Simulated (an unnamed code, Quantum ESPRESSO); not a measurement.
# 1T-CaF2, 2 layers, AB stacking in a field-effect set-up, part 7 of 8

Wanted: induced charge and band edges of 1T-CaF2, 2 layers, AB stacking beside a charged plate.

Quantum ESPRESSO 7.5; plane-wave DFT, LDA, GBRV ultrasoft pseudopotentials; geometry by the unnamed code with PAW datasets.

So far. Step 19 (Bands along a path: charge -0.111 e against a gate): Along this path the valence top lies between Γ and M and the conduction bottom at Γ.

## Step 21: Projections on atomic orbitals

Level of this step: projected DOS under the gate (Quantum ESPRESSO).

projwfc.x splits the states by atom and orbital; the spilling says how much the atomic basis misses.

pdos.in reads:

```
&projwfc
  prefix = 'g3'
  outdir = './out'
  filpdos = 'pdos'
  Emin = -2.274
  Emax = 3.726
  DeltaE = 0.04
  ngauss = 0
  degauss = 0.005
/
```

Launch:

```
$ OMP_NUM_THREADS=1 mpirun -n 4 projwfc.x -in pdos.in > pdos.out
```

Output:

```text
[banner, memory and clock lines left out]
Program PROJWFC v.7.5 starts

          URL

     ./out/g3.save/

     IMPORTANT: XC functional enforced from input :
     Exchange-correlation= PZ
                           (   1   1   0   0   0   0   0)
     Any further DFT definition will be discarded
     Please, verify this is what you really want

     Adding charged plate to compensate the charge of the system - add_gatefield
     see PRB 89, 245406 (2014), works only for 2D systems perpendicular to z
                                i.e. 3rd lattice vector is (0,0,c)

        prefactor of the potential in [Ha a.u.]:    -0.016317
               position of the gate within cell:     0.20017
         ion-gate + gate-gate contribution to the total energy:   -17.647160
                         gate-gate contribution:     0.016529

        Adding potential to prevent charge spilling into region of the gate
        Potential is linearly increased and decreased within the first/last eopreg of block_size
        block_size =  0.13805 in units of unit cell length
        block_height =  2.00000 in Ry

     negative rho (up, down):  3.421E-04 0.000E+00

     Adding external electric field

     Computed dipole along edir(3) :
        Dipole               -0.8905 Ry au,         -2.2633 Debye
        Dipole field         -0.0048 Ry au,

        Potential amp.        0.5184 Ry
        Total length         54.2089 bohr

     Gaussian broadening (read from input): ngauss,degauss=   0    0.005000

     Calling projwave ....
     one sub-group per band group will be used

     linear algebra parallelized on   4 procs

  Problem Sizes
  natomwfc =           36
  nx       =           18
  nbnd     =           30
  nkstot   =           19
  npwx     =         2538
  nkb      =           68

     Atomic states used for projection
     (read from pseudopotential files):

     state #   1: atom   1 (F  ), wfc  1 (l=0 m= 1)
     state #   2: atom   1 (F  ), wfc  2 (l=1 m= 1)
     state #   3: atom   1 (F  ), wfc  2 (l=1 m= 2)
     state #   4: atom   1 (F  ), wfc  2 (l=1 m= 3)
     state #   5: atom   2 (Ca ), wfc  1 (l=0 m= 1)
     state #   6: atom   2 (Ca ), wfc  2 (l=1 m= 1)
     state #   7: atom   2 (Ca ), wfc  2 (l=1 m= 2)
     state #   8: atom   2 (Ca ), wfc  2 (l=1 m= 3)
     state #   9: atom   2 (Ca ), wfc  3 (l=0 m= 1)
     state #  10: atom   2 (Ca ), wfc  4 (l=2 m= 1)
     state #  11: atom   2 (Ca ), wfc  4 (l=2 m= 2)
     state #  12: atom   2 (Ca ), wfc  4 (l=2 m= 3)
     state #  13: atom   2 (Ca ), wfc  4 (l=2 m= 4)
     state #  14: atom   2 (Ca ), wfc  4 (l=2 m= 5)
     state #  15: atom   3 (F  ), wfc  1 (l=0 m= 1)
     state #  16: atom   3 (F  ), wfc  2 (l=1 m= 1)
     state #  17: atom   3 (F  ), wfc  2 (l=1 m= 2)
     state #  18: atom   3 (F  ), wfc  2 (l=1 m= 3)
     state #  19: atom   4 (F  ), wfc  1 (l=0 m= 1)
     state #  20: atom   4 (F  ), wfc  2 (l=1 m= 1)
     state #  21: atom   4 (F  ), wfc  2 (l=1 m= 2)
     state #  22: atom   4 (F  ), wfc  2 (l=1 m= 3)
     state #  23: atom   5 (Ca ), wfc  1 (l=0 m= 1)
     state #  24: atom   5 (Ca ), wfc  2 (l=1 m= 1)
     state #  25: atom   5 (Ca ), wfc  2 (l=1 m= 2)
     state #  26: atom   5 (Ca ), wfc  2 (l=1 m= 3)
     state #  27: atom   5 (Ca ), wfc  3 (l=0 m= 1)
     state #  28: atom   5 (Ca ), wfc  4 (l=2 m= 1)
     state #  29: atom   5 (Ca ), wfc  4 (l=2 m= 2)
     state #  30: atom   5 (Ca ), wfc  4 (l=2 m= 3)
     state #  31: atom   5 (Ca ), wfc  4 (l=2 m= 4)
     state #  32: atom   5 (Ca ), wfc  4 (l=2 m= 5)
     state #  33: atom   6 (F  ), wfc  1 (l=0 m= 1)
     state #  34: atom   6 (F  ), wfc  2 (l=1 m= 1)
     state #  35: atom   6 (F  ), wfc  2 (l=1 m= 2)
     state #  36: atom   6 (F  ), wfc  2 (l=1 m= 3)

[... projections of each state ...]
Lowdin Charges:

     Atom #   1: total charge =   7.5072, s =  1.8668,
     Atom #   1: total charge =   7.5072, p =  5.6404, pz=  1.9006, px=  1.8699, py=  1.8699,
     Atom #   1: total charge =   7.5072, d =  0.0000, dz2=  0.0000, dxz=  0.0000, dyz=  0.0000, dx2-y2=  0.0000, dxy=  0.0000,
     Atom #   2: total charge =   9.0336, s =  2.2740,
     Atom #   2: total charge =   9.0336, p =  5.9877, pz=  1.9967, px=  1.9955, py=  1.9955,
     Atom #   2: total charge =   9.0336, d =  0.7719, dz2=  0.1440, dxz=  0.1390, dyz=  0.1390, dx2-y2=  0.1750, dxy=  0.1750,
     Atom #   3: total charge =   7.4579, s =  1.8454,
     Atom #   3: total charge =   7.4579, p =  5.6125, pz=  1.8708, px=  1.8708, py=  1.8708,
     Atom #   3: total charge =   7.4579, d =  0.0000, dz2=  0.0000, dxz=  0.0000, dyz=  0.0000, dx2-y2=  0.0000, dxy=  0.0000,
     Atom #   4: total charge =   7.4581, s =  1.8445,
     Atom #   4: total charge =   7.4581, p =  5.6136, pz=  1.8714, px=  1.8711, py=  1.8711,
     Atom #   4: total charge =   7.4581, d =  0.0000, dz2=  0.0000, dxz=  0.0000, dyz=  0.0000, dx2-y2=  0.0000, dxy=  0.0000,
     Atom #   5: total charge =   8.9829, s =  2.2319,
     Atom #   5: total charge =   8.9829, p =  5.9878, pz=  1.9968, px=  1.9955, py=  1.9955,
     Atom #   5: total charge =   8.9829, d =  0.7633, dz2=  0.1356, dxz=  0.1381, dyz=  0.1381, dx2-y2=  0.1757, dxy=  0.1757,
     Atom #   6: total charge =   7.5046, s =  1.8642,
     Atom #   6: total charge =   7.5046, p =  5.6404, pz=  1.9009, px=  1.8697, py=  1.8697,
     Atom #   6: total charge =   7.5046, d =  0.0000, dz2=  0.0000, dxz=  0.0000, dyz=  0.0000, dx2-y2=  0.0000, dxy=  0.0000,
     Spilling Parameter:   0.0035
```

Hardware: 4 MPI ranks of Arm Neoverse V2, shared host.

Numbers from this step:

| Property | Result |
| --- | --- |
| spilling of the projection | 0.0035 |

The density of states has structure finer than the step of the table below, so its rows give means over 0.2 eV, whole bins alone (the curve runs from -3.00 to 2.56 eV). Peaks (eV: height): 0.48: 1.36, 1.04: 2.04, 1.72: 2.41, 2.16: 9.43.

Gaussian width 0.005 Ry; cut where the computed bands begin to run out. The density of states by energy, zero at the Fermi level; means over each step:

```tsv
energy (eV)	density of states (states/eV a cell)
-0.6	0
-0.4	0.0121
-0.2	0.369
0.0	0.422
0.2	0.512
0.4	0.583
0.6	0.568
0.8	0.234
1.0	1.42
1.2	0.630
1.4	1.00
1.6	1.45
1.8	1.73
2.0	4.95
2.2	7.58
2.4	3.90
```

Projected DOS an atom over height of the atomic layer and energy from the Fermi level. Columns are the atomic layers from the bottom up.

Ten even steps from '_' (0.00 states/eV) to '@' (2.89 states/eV), each cell a mean:
```
__##____**__
__@@____@@__
__++____==__
__..____..__
__..____..__
____________
__..________
____________
____________
____________
____________
____________
____________
____________
____________
____________
____________
____________
____________
____________
____________
____________
```
Columns: height of the atomic layer (Å) from 11.9 to 17.0 (not evenly spaced); rows upwards: energy from the Fermi level (eV) from -3.00 to 2.56.

The atomic orbitals miss 0.4 % of the occupied states; for empty states the projections can miss much more.

On so few k points the sharp peaks and dips of the DOS are largely sampling.

[end of part 7 of 8]

[Logs are printed without paths, hosts, clocks, repeated set-up lines and the standing remarks that a program may print on its own settings, such as how far it seeks lower states.]

[Hosts, paths, dates, database ids (printed as entryN), source tags and the programs' standing remarks are cut or masked in the printed files.]

[Maps of the electrostatic potential energy from the unnamed code leave out the sawtooth potential of an applied field or a dipole correction, so their vacuum need not be flat; planar profiles and work functions include it.]
